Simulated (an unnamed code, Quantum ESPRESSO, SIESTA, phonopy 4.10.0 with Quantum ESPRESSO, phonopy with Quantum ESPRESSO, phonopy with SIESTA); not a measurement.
## CaSiS3 (Pm-3m): modes at Γ in several programs

Is this structure of CaSiS3 (Pm-3m) stable at the zone centre, and do the programs agree?

Method: DFT PBEsol, plane waves, GBRV ultrasoft pseudopotentials (first level), in Quantum ESPRESSO 7.5.

The structure was built from a prototype and need not be the compound's stable phase.

### Step 1. Starting point

Symmetry: Pm-3m, No. 221, cubic system. Conventional cell: a = 4.346 Å, b = 4.346 Å, c = 4.346 Å, α = 90.00°, β = 90.00°, γ = 90.00°. Ca has 12 S at 3.07 Å and 8 Si at 3.76 Å nearest. Si has 6 S at 2.17 Å and 8 Ca at 3.76 Å nearest. Nearest to S lie 2 Si at 2.17 Å and 4 Ca at 3.07 Å. Farther neighbours and most contacts between anions are not listed.

As a file:

```cif
data_structure
_symmetry_space_group_name_H-M 'Pm-3m'
_symmetry_Int_Tables_number 221
_cell_length_a 4.3456
_cell_length_b 4.3456
_cell_length_c 4.3456
_cell_angle_alpha 90.000
_cell_angle_beta 90.000
_cell_angle_gamma 90.000
_cell_volume 82.06
loop_
_atom_site_label
_atom_site_type_symbol
_atom_site_symmetry_multiplicity
_atom_site_Wyckoff_symbol
_atom_site_fract_x
_atom_site_fract_y
_atom_site_fract_z
_atom_site_occupancy
Ca1 Ca 1 a 0.00000 0.00000 0.00000 1
Si1 Si 1 b 0.50000 0.50000 0.50000 1
S1 S 3 c 0.50000 0.50000 0.00000 1
```

### Step 2. A first look

A cheap run with smearing and empty bands tells whether the crystal has a gap, which sets the smearing width and the k meshes later on.

This step: DFT PBEsol, scalar-relativistic, plane waves, PAW; PAW set soft_1 (unnamed code).

input.yaml

```yaml
crystal:
  lattice:
    - [4.3456, 0.0, 0.0]
    - [0.0, 4.3456, 0.0]
    - [0.0, 0.0, 4.3456]
  atoms:
    - { symbol: Ca, position: [0.0, 0.0, 0.0] }
    - { symbol: Si, position: [0.5, 0.5, 0.5] }
    - { symbol: S, position: [0.5, 0.5, 0.0] }
    - { symbol: S, position: [0.5, 0.0, 0.5] }
    - { symbol: S, position: [0.0, 0.5, 0.5] }
kpoints:
  mp_grid: { grid: [4, 4, 4] }
hamiltonian:
  xc: pbesol
  pseudopotentials: { kind: paw, paw: { folder: soft_1 }, xc_functional: pbe }
scf:
  occupations: { method: gaussian, width: 0.1 }
output:
  forces: true
  stress: true
  eigenvalues: true
```

Run with:

```console
> dft run input.yaml --threads 4 --pin off --max-ram 9216MiB --backend cpu --events-out ev --progress --plain --runs-dir out
```

Numbers of over 12 decimals in the logs are rounded to 6 here.

What it wrote:

```text
Engine: dft, aarch64-unknown-linux-gnu
Pseudopotentials: kind: paw
Pseudopotential: Ca, paw, valence charge 10, recommended cutoff 420 eV (normal), soft_1/Ca.paw
Pseudopotential: Si, paw, valence charge 4, recommended cutoff 420 eV (normal), soft_1/Si.paw
Pseudopotential: S, paw, valence charge 6, recommended cutoff 420 eV (normal), soft_1/S.paw
Functional definition: PBEsol
  exchange = pbesol_x
  correlation = pbesol_c
Crystal: 5 atoms, lattice volume = 82.063 Å³
Basis set: ecut = 420 eV, 1575 PW (Γ), exchange–correlation on 60×60×60 points (8 copies of the dense FFT grid, shifted against one another)
Bands: 21, of which v1, the nominal top of the filled ones, is band 16 counted from 1 (15 counted from 0)
Symmetry: 48 space group operations
Space group: Pm-3m (ITA 221), of the structure as read, at distance tolerance 4.3e-5 Å
k-points: 10 of 64
Non-local potential: Ca, projectors of the file, l = 0: 3, l = 1: 2, l = 2: 2
[...]
--- Forces (eV/Å), atoms counted from 1 ---
  atom   1  Ca    -0.00000000     0.00000000     0.00000000
  atom   2  Si     0.00000000    -0.00000000    -0.00000000
  atom   3  S      0.00000000    -0.00000000    -0.00000000
  atom   4  S     -0.00000000    -0.00000000    -0.00000000
  atom   5  S      0.00000000     0.00000000    -0.00000000
  max |Σ_I F_I| component: 4.01e-30 eV/Å
--- Stress (GPa, compression-positive) ---
       15.749838       0.000000       0.000000
        0.000000      15.749838       0.000000
        0.000000       0.000000      15.749838
  P = ⅓ Tr σ = 15.7498 GPa (157.498 kbar)
--- Band table (eV; the first three rows and the last of 10) ---
  k-point 0: bands = [... 12 lower, 8.2394, 8.2394, 8.7915, 8.7915, 8.7915, 12.1200, 12.1200, 12.1200, ... 1 higher]
  k-point 1: bands = [... 12 lower, 7.3824, 7.4337, 8.4622, 8.4622, 8.6261, 12.4884, 12.7734, 13.5798, ... 1 higher]
  k-point 2: bands = [... 12 lower, 6.6615, 6.8567, 8.2798, 8.2798, 11.3479, 12.1221, 13.2830, 13.8851, ... 1 higher]
  k-point 9: bands = [... 12 lower, 7.6376, 10.3958, 10.3958, 10.3958, 12.0632, 12.4619, 12.4619, 12.4619, ... 1 higher]
[key lines of the parts left out:]
SCF converged after 8 iterations
Free energy (F): -5073.592393 eV
Fermi energy:    9.297731 eV
```

Elapsed: 0.6 s, on 4 threads of Arm Neoverse V1, shared host; peak memory 0.31 GiB; 1.8 s of CPU time.

Numbers from this step:

| Property | Result |
| --- | --- |
| pressure | 15.75 GPa |
| volume per atom | 16.41 Å³ |
| gap on the k-mesh | 0 eV |

No gap opens on this mesh, so smearing is kept; the start stands at 16 GPa.

### Step 3. The level's own cell, Quantum ESPRESSO PBEsol

A level has its own equilibrium cell, which is sought here; levels that aren't relaxed below take the first one's cell. Plane waves with GBRV ultrasoft potentials: the basis doesn't move with the atoms and converges with the cutoff.

This step: DFT PBEsol, plane waves, GBRV ultrasoft pseudopotentials (Quantum ESPRESSO 7.5).

relax.py

```python
import os
import numpy as np
from ase.io import read, write
from ase.calculators.espresso import Espresso, EspressoProfile
from ase.constraints import FixSymmetry
from ase.optimize import BFGS
from ase.filters import FrechetCellFilter

def calculator(label):
    return Espresso(profile=EspressoProfile(command='mpirun -n 4 pw.x -nk 4', pseudo_dir=os.path.abspath('pseudo')), directory=label,
                    pseudopotentials={'Ca': 'Ca.upf', 'Si': 'Si.upf', 'S': 'S.upf'}, kpts=(8, 8, 8),
                    input_data=dict(ecutwfc=54.0, ecutrho=324.0, occupations='smearing', smearing='fd', degauss=0.00735, conv_thr=1e-10,
                                    mixing_beta=0.7, electron_maxstep=200, tprnfor=True, tstress=True, disk_io='none'))

atoms = read('POSCAR')
atoms.set_constraint(FixSymmetry(atoms, symprec=1e-3))
atoms.calc = calculator('relax')
opt = BFGS(FrechetCellFilter(atoms), trajectory='relax.traj')
if not opt.run(fmax=0.002, steps=80):
    raise RuntimeError('relaxation not converged')
print('cell', atoms.cell.cellpar().round(4), 'volume per atom', round(atoms.get_volume() / len(atoms), 4))
```

POSCAR

```
Ca Si S 
 1.0000000000000000
     4.3456000000000001    0.0000000000000000    0.0000000000000000
     0.0000000000000000    4.3456000000000001    0.0000000000000000
     0.0000000000000000    0.0000000000000000    4.3456000000000001
 Ca  Si  S  
   1   1   3
Direct
  0.0000000000000000  0.0000000000000000  0.0000000000000000
  0.5000000000000000  0.5000000000000000  0.5000000000000000
  0.5000000000000000  0.5000000000000000  0.0000000000000000
  0.5000000000000000  0.0000000000000000  0.5000000000000000
  0.0000000000000000  0.5000000000000000  0.5000000000000000
```

Run with:

```console
> python relax.py
```

What it wrote:

```text
[clock times left out]
Step          Energy          fmax
BFGS:    0    -2132.172642        1.604471
BFGS:    1    -2132.276930        1.429128
BFGS:    2    -2132.713608        0.180166
BFGS:    3    -2132.721887        0.024855
BFGS:    4    -2132.722053        0.000557
cell [ 4.5602  4.5602  4.5602 90.     90.     90.    ] volume per atom 18.9661
```

Step by step:

```csv
step,energy less that of the first step (eV),volume (Å³)
1,0.0000,82.06
2,-0.1043,83.20
3,-0.5410,93.07
4,-0.5492,94.59
5,-0.5494,94.83
```

```csv
"conventional cell, symmetrised",before,after,change
a (Å),4.346,4.560,+4.9 %
b (Å),4.346,4.560,+4.9 %
c (Å),4.346,4.560,+4.9 %
volume (Å³/atom),16.41,18.97,+15.6 %
```

The relaxed structure:

```cif
data_structure
_symmetry_space_group_name_H-M 'P 1'
_symmetry_Int_Tables_number 1
_cell_length_a 4.5602
_cell_length_b 4.5602
_cell_length_c 4.5602
_cell_angle_alpha 90.000
_cell_angle_beta 90.000
_cell_angle_gamma 90.000
_cell_volume 94.83
loop_
_atom_site_label
_atom_site_type_symbol
_atom_site_fract_x
_atom_site_fract_y
_atom_site_fract_z
_atom_site_occupancy
Ca1 Ca 0.00000 0.00000 0.00000 1
Si2 Si 0.50000 0.50000 0.50000 1
S3 S 0.50000 0.50000 0.00000 1
S4 S 0.50000 0.00000 0.50000 1
S5 S 0.00000 0.50000 0.50000 1
```

Worked out from the results:

```
volume per atom : 18.97 Å³
```

The cutoff is raised for this step, since the stress converges more slowly than the forces and a low one would shrink the cell.

### Step 4. Displaced cells, Quantum ESPRESSO PBEsol (own cell)

At the zone centre all cells move alike, so single atoms of the unit cell are moved, by 0.03 Å along the few directions that symmetry leaves unlike.

forces.py

```python
import os
import numpy as np
from ase.io import read, write
from ase.calculators.espresso import Espresso, EspressoProfile
from glob import glob

def calculator(label):
    return Espresso(profile=EspressoProfile(command='mpirun -n 4 pw.x -nk 4', pseudo_dir=os.path.abspath('pseudo')), directory=label,
                    pseudopotentials={'Ca': 'Ca.upf', 'Si': 'Si.upf', 'S': 'S.upf'}, kpts=(8, 8, 8),
                    input_data=dict(ecutwfc=40.0, ecutrho=240.0, occupations='smearing', smearing='fd', degauss=0.00735, conv_thr=1e-10,
                                    mixing_beta=0.7, electron_maxstep=200, tprnfor=True, tstress=False, disk_io='none'))

forces = []
for name in sorted(glob('POSCAR-*')):
    atoms = read(name, format='vasp')
    atoms.calc = calculator(name.replace('POSCAR', 'disp'))
    forces.append(atoms.get_forces())
    print(name, 'energy', round(atoms.get_potential_energy(), 6), 'eV  largest force', round(float(abs(forces[-1]).max()), 5), 'eV/A', flush=True)
np.save('forces.npy', np.array(forces))
```

POSCAR

```
Ca Si S 
 1.0000000000000000
     4.5601877000000020    0.0000000000000000    0.0000000000000000
     0.0000000000000000    4.5601877000000020    0.0000000000000000
     0.0000000000000000    0.0000000000000000    4.5601877000000020
 Ca  Si  S  
   1   1   3
Direct
  0.0000000000000000  0.0000000000000000  0.0000000000000000
  0.5000000000000000  0.5000000000000000  0.5000000000000000
  0.5000000000000000  0.5000000000000000  0.0000000000000000
  0.5000000000000000  0.0000000000000000  0.5000000000000000
  0.0000000000000000  0.5000000000000000  0.5000000000000000
```

displace.py

```python
import phonopy
from phonopy.interface.calculator import read_crystal_structure, write_supercells_with_displacements

cell, info = read_crystal_structure('POSCAR', interface_mode='vasp')
ph = phonopy.Phonopy(cell, supercell_matrix=[1, 1, 1], primitive_matrix='P')
ph.generate_displacements(distance=0.03)
write_supercells_with_displacements('vasp', ph.supercell, ph.supercells_with_displacements)
ph.save('phonopy_disp.yaml')
print(len(ph.supercells_with_displacements), 'displaced supercells of', len(ph.supercell), 'atoms')
```

Run with:

```console
> python displace.py
> python forces.py
```

What it wrote:

```text
POSCAR-001 energy -2132.719593 eV  largest force 0.01259 eV/A
POSCAR-002 energy -2132.718792 eV  largest force 0.14393 eV/A
POSCAR-003 energy -2132.717235 eV  largest force 0.21813 eV/A
```

The largest force components lie between 0.013 and 0.22 eV/Å. The forces are taken at 40 Ry, well under the cutoff of the relaxation, so they carry a larger basis error.

### Step 5. From forces to phonons, Quantum ESPRESSO PBEsol (own cell)

Forces over shifts give the constants, symmetry fills in the rest, and the drift of the forces is removed so that the acoustic modes vanish at Γ.

phonons.py

```python
import numpy as np
import phonopy

ph = phonopy.load('phonopy_disp.yaml', produce_fc=False, is_nac=False)
f = np.load('forces.npy')
ph.forces = f - f.mean(axis=1, keepdims=True)
ph.produce_force_constants()
ph.symmetrize_force_constants()
ph.run_qpoints([[0, 0, 0]])
print('THz', np.round(ph.qpoints.frequencies[0], 3))
ph.set_irreps([0, 0, 0], degeneracy_tolerance=0.05)
ph.show_irreps()
```

Run with:

```console
> python phonons.py
```

What it wrote:

```text
THz [-3.824 -3.824 -3.824 -2.14  -2.14  -2.14  -0.     0.     0.     1.171
  1.171  1.171 10.394 10.394 10.394]

-------------------------------
  Irreducible representations
-------------------------------
q-point: [0. 0. 0.]
Point group: m-3m
Point group at q-point: m-3m

Original rotation matrices:

     1         2         3         4         5         6
 --------  --------  --------  --------  --------  --------
  1  0  0  -1  0  0   0 -1  0   0  1  0  -1  0  0   1  0  0
  0  1  0   0 -1  0   1  0  0  -1  0  0   0 -1  0   0  1  0
  0  0  1   0  0 -1   0  0  1   0  0 -1   0  0  1   0  0 -1

     7         8         9        10        11        12
 --------  --------  --------  --------  --------  --------
  0  1  0   0 -1  0   1  0  0  -1  0  0   0 -1  0   0  1  0
 -1  0  0   1  0  0   0 -1  0   0  1  0  -1  0  0   1  0  0
  0  0  1   0  0 -1   0  0 -1   0  0  1   0  0 -1   0  0  1

    13        14        15        16        17        18
 --------  --------  --------  --------  --------  --------
 -1  0  0   1  0  0   0  1  0   0 -1  0   0  0  1   0  0 -1
  0  1  0   0 -1  0   1  0  0  -1  0  0   1  0  0  -1  0  0
  0  0 -1   0  0  1   0  0 -1   0  0  1   0  1  0   0 -1  0

    19        20        21        22        23        24
 --------  --------  --------  --------  --------  --------
  0  0  1   0  0 -1   0  0  1   0  0 -1   0  0  1   0  0 -1
  0 -1  0   0  1  0  -1  0  0   1  0  0   0  1  0   0 -1  0
  1  0  0  -1  0  0   0 -1  0   0  1  0  -1  0  0   1  0  0

    25        26        27        28        29        30
 --------  --------  --------  --------  --------  --------
  0  0 -1   0  0  1   0  0 -1   0  0  1   0  0 -1   0  0  1
  1  0  0  -1  0  0   0 -1  0   0  1  0  -1  0  0   1  0  0
  0 -1  0   0  1  0  -1  0  0   1  0  0   0  1  0   0 -1  0

    31        32        33        34        35        36
 --------  --------  --------  --------  --------  --------
  0  0 -1   0  0  1   0  1  0   0 -1  0   1  0  0  -1  0  0
[...]
37        38        39        40        41        42
 --------  --------  --------  --------  --------  --------
[...]
43        44        45        46        47        48
 --------  --------  --------  --------  --------  --------
[...]
Transformation matrix:

 1.000  0.000  0.000
 0.000  1.000  0.000
 0.000  0.000  1.000

Rotation matrices after transformation matrix:

     E         i        C4        S4       C4^2       sgh
 --------  --------  --------  --------  --------  --------
[...]
C4        S4       C4^2       sgh       C2        sgd
 --------  --------  --------  --------  --------  --------
[...]
C4^2       sgh       C2        sgd       C3        S6
 --------  --------  --------  --------  --------  --------
[...]
C2        sgd       C3        S6        C4        S4
 --------  --------  --------  --------  --------  --------
[...]
C3        S6        C2        sgd       C3        S6
 --------  --------  --------  --------  --------  --------
[...]
C4        S4        C3        S6        C4        S4
 --------  --------  --------  --------  --------  --------
[...]
0  1  0   0 -1  0   0  0  1   0  0 -1   0  0  1   0  0 -1
  1  0  0  -1  0  0   1  0  0  -1  0  0   0 -1  0   0  1  0

    C3        S6        C2        sgd       C3        S6
 --------  --------  --------  --------  --------  --------
  0 -1  0   0  1  0  -1  0  0   1  0  0   0 -1  0   0  1  0
  0  0  1   0  0 -1   0  0  1   0  0 -1   0  0 -1   0  0  1
 -1  0  0   1  0  0   0  1  0   0 -1  0   1  0  0  -1  0  0

    C2        sgd       C3        S6        C4        S4
 --------  --------  --------  --------  --------  --------
 -1  0  0   1  0  0   0  1  0   0 -1  0   1  0  0  -1  0  0
  0  0 -1   0  0  1   0  0 -1   0  0  1   0  0 -1   0  0  1
  0 -1  0   0  1  0  -1  0  0   1  0  0   0  1  0   0 -1  0

Character table:

  1 (  -3.824): T1u
    ( 3,   0.0) ( 3, 180.0) ( 1,   0.0) ( 1, 180.0) ( 1, 180.0) ( 1,   0.0)
    ( 1,   0.0) ( 1, 180.0) ( 1, 180.0) ( 1,   0.0) ( 1, 180.0) ( 1,   0.0)
    ( 1, 180.0) ( 1,   0.0) ( 1, 180.0) ( 1,   0.0) ( 0,   0.0) ( 0,   0.0)
    ( 1, 180.0) ( 1,   0.0) ( 0,   0.0) ( 0,   0.0) ( 1,   0.0) ( 1, 180.0)
    ( 0,   0.0) ( 0,   0.0) ( 1, 180.0) ( 1,   0.0) ( 0,   0.0) ( 0,   0.0)
    ( 1,   0.0) ( 1, 180.0) ( 0,   0.0) ( 0,   0.0) ( 1,   0.0) ( 1, 180.0)
    ( 0,   0.0) ( 0,   0.0) ( 1, 180.0) ( 1,   0.0) ( 0,   0.0) ( 0,   0.0)
    ( 1, 180.0) ( 1,   0.0) ( 0,   0.0) ( 0,   0.0) ( 1,   0.0) ( 1, 180.0)

  4 (  -2.140): T2u
    ( 3,   0.0) ( 3, 180.0) ( 1, 180.0) ( 1,   0.0) ( 1, 180.0) ( 1,   0.0)
    ( 1, 180.0) ( 1,   0.0) ( 1, 180.0) ( 1,   0.0) ( 1,   0.0) ( 1, 180.0)
    ( 1, 180.0) ( 1,   0.0) ( 1,   0.0) ( 1, 180.0) ( 0,   0.0) ( 0,   0.0)
    ( 1,   0.0) ( 1, 180.0) ( 0,   0.0) ( 0,   0.0) ( 1, 180.0) ( 1,   0.0)
    ( 0,   0.0) ( 0,   0.0) ( 1,   0.0) ( 1, 180.0) ( 0,   0.0) ( 0,   0.0)
    ( 1, 180.0) ( 1,   0.0) ( 0,   0.0) ( 0,   0.0) ( 1, 180.0) ( 1,   0.0)
    ( 0,   0.0) ( 0,   0.0) ( 1,   0.0) ( 1, 180.0) ( 0,   0.0) ( 0,   0.0)
    ( 1,   0.0) ( 1, 180.0) ( 0,   0.0) ( 0,   0.0) ( 1, 180.0) ( 1,   0.0)

  7 (  -0.000): T1u
[...]
10 (   1.171): T1u
[...]
13 (  10.394): T1u
    ( 3,   0.0) ( 3, 180.0) ( 1,   0.0) ( 1, 180.0) ( 1, 180.0) ( 1,   0.0)
    ( 1,   0.0) ( 1, 180.0) ( 1, 180.0) ( 1,   0.0) ( 1, 180.0) ( 1,   0.0)
    ( 1, 180.0) ( 1,   0.0) ( 1, 180.0) ( 1,   0.0) ( 0,   0.0) ( 0,   0.0)
    ( 1, 180.0) ( 1,   0.0) ( 0,   0.0) ( 0,   0.0) ( 1,   0.0) ( 1, 180.0)
    ( 0,   0.0) ( 0,   0.0) ( 1, 180.0) ( 1,   0.0) ( 0,   0.0) ( 0,   0.0)
    ( 1,   0.0) ( 1, 180.0) ( 0,   0.0) ( 0,   0.0) ( 1,   0.0) ( 1, 180.0)
    ( 0,   0.0) ( 0,   0.0) ( 1, 180.0) ( 1,   0.0) ( 0,   0.0) ( 0,   0.0)
    ( 1, 180.0) ( 1,   0.0) ( 0,   0.0) ( 0,   0.0) ( 1,   0.0) ( 1, 180.0)
```

Worked out from the results:

- highest optical zone-centre mode (no LO-TO term): 346.7 cm⁻¹
- lowest optical zone-centre mode: -127.5 cm⁻¹

No LO-TO term; unit eigenvectors of the mass-weighted matrix. The modes at Γ (shares of kinetic energy by element, %) (negative means imaginary):

```csv
mode,frequency (cm⁻¹),symmetry,Ca %,Si %,S %
1,-127.5,T1u,13,37,51
2,-127.5,T1u,13,37,51
3,-127.5,T1u,13,37,51
4,-71.4,T2u,0,0,100
5,-71.4,T2u,0,0,100
6,-71.4,T2u,0,0,100
7,0.0,T1u,24,17,59
8,0.0,T1u,24,17,59
9,0.0,T1u,24,17,59
10,39.0,T1u,63,29,8
11,39.0,T1u,63,29,8
12,39.0,T1u,63,29,8
13,346.7,T1u,0,18,82
14,346.7,T1u,0,18,82
15,346.7,T1u,0,18,82
```

Displacements in mode 3 (-127.5 cm⁻¹), the largest set to 1:
```
Ca1  0.00 -0.06  0.49
Si2  0.00 -0.11  1.00
S3   0.00  0.09  0.07
S4   0.00 -0.01 -0.78
S5   0.00  0.09 -0.78
```

Displacements in mode 14 (346.7 cm⁻¹), the largest set to 1:
```
Ca1  0.00 -0.01 -0.02
Si2  0.00 -0.20 -0.53
S3   0.00 -0.10  1.00
S4   0.00  0.38 -0.26
S5   0.00 -0.10 -0.26
```

The lowest optical mode at Γ is imaginary, 128i cm⁻¹.

### Step 6. Forces on displaced atoms, SIESTA PBEsol DZP

Strictly confined atomic orbitals (DZP) keep the basis small; forces then carry an error of the basis and a ripple from the real-space grid.

This step: DFT PBEsol, numerical atomic orbitals (DZP), PseudoDojo norm-conserving pseudopotentials converted to PSML (SIESTA 5.4.2).

forces.py

```python
import os
import numpy as np
from ase.io import read, write
from ase.units import Rydberg
from ase.calculators.siesta import Siesta
from ase.calculators.siesta.parameters import Species
from glob import glob

def calculator(label):
    return Siesta(label='siesta', directory=label, command='mpirun -n 4 siesta < PREFIX.fdf > PREFIX.out', xc='PBEsol', basis_set='DZP',
                  energy_shift=0.002 * Rydberg, mesh_cutoff=800 * Rydberg, spin='non-polarized', pseudo_path=os.path.abspath('pseudo'), symlink_pseudos=True,
                  species=[Species(symbol=e, basis_set='DZP', pseudopotential=e + '.psml') for e in ['Ca', 'Si', 'S']],
                  fdf_arguments={'kgrid.MonkhorstPack': ['8 0 0 0.0', '0 8 0 0.0', '0 0 8 0.0'], 'SCF.DM.Tolerance': 1e-6, 'MaxSCFIterations': 200, 'SCF.MustConverge': True,
                                 'ElectronicTemperature': '0.1 eV', 'SCF.Mixer.Weight': 0.2, 'SCF.Mixer.History': 8, 'Diag.ParallelOverK': True,
                                 'Grid.CellSampling': ['0.5 0.5 0.0', '0.5 0.0 0.5', '0.0 0.5 0.5']})

forces = []
for name in sorted(glob('POSCAR-*')):
    atoms = read(name, format='vasp')
    atoms.calc = calculator(name.replace('POSCAR', 'disp'))
    forces.append(atoms.get_forces())
    print(name, 'energy', round(atoms.get_potential_energy(), 6), 'eV  largest force', round(float(abs(forces[-1]).max()), 5), 'eV/A', flush=True)
np.save('forces.npy', np.array(forces))
```

POSCAR is that of step 4.

displace.py is that of step 4.

Run with:

```console
> python displace.py
> python forces.py
```

What it wrote:

```text
POSCAR-001 energy -2068.515086 eV  largest force 0.07141 eV/A
POSCAR-002 energy -2068.514969 eV  largest force 0.1869 eV/A
POSCAR-003 energy -2068.513183 eV  largest force 0.25535 eV/A
```

Worked out from the results:

- net force left over, by displaced cell: 0, 2.00e-5, 1.20e-4 eV/Å

The largest force components lie between 0.071 and 0.26 eV/Å.

[end of part 1 of 2]

[Host names and launcher messages were left out of these logs when they were recorded.]

[Logs are printed without paths, hosts, clocks, repeated set-up lines and the standing remarks that a program may print on its own settings, such as how far it seeks lower states.]

[Hosts, paths, dates, database ids (printed as entryN), source tags and the programs' standing remarks are cut or masked in the printed files.]
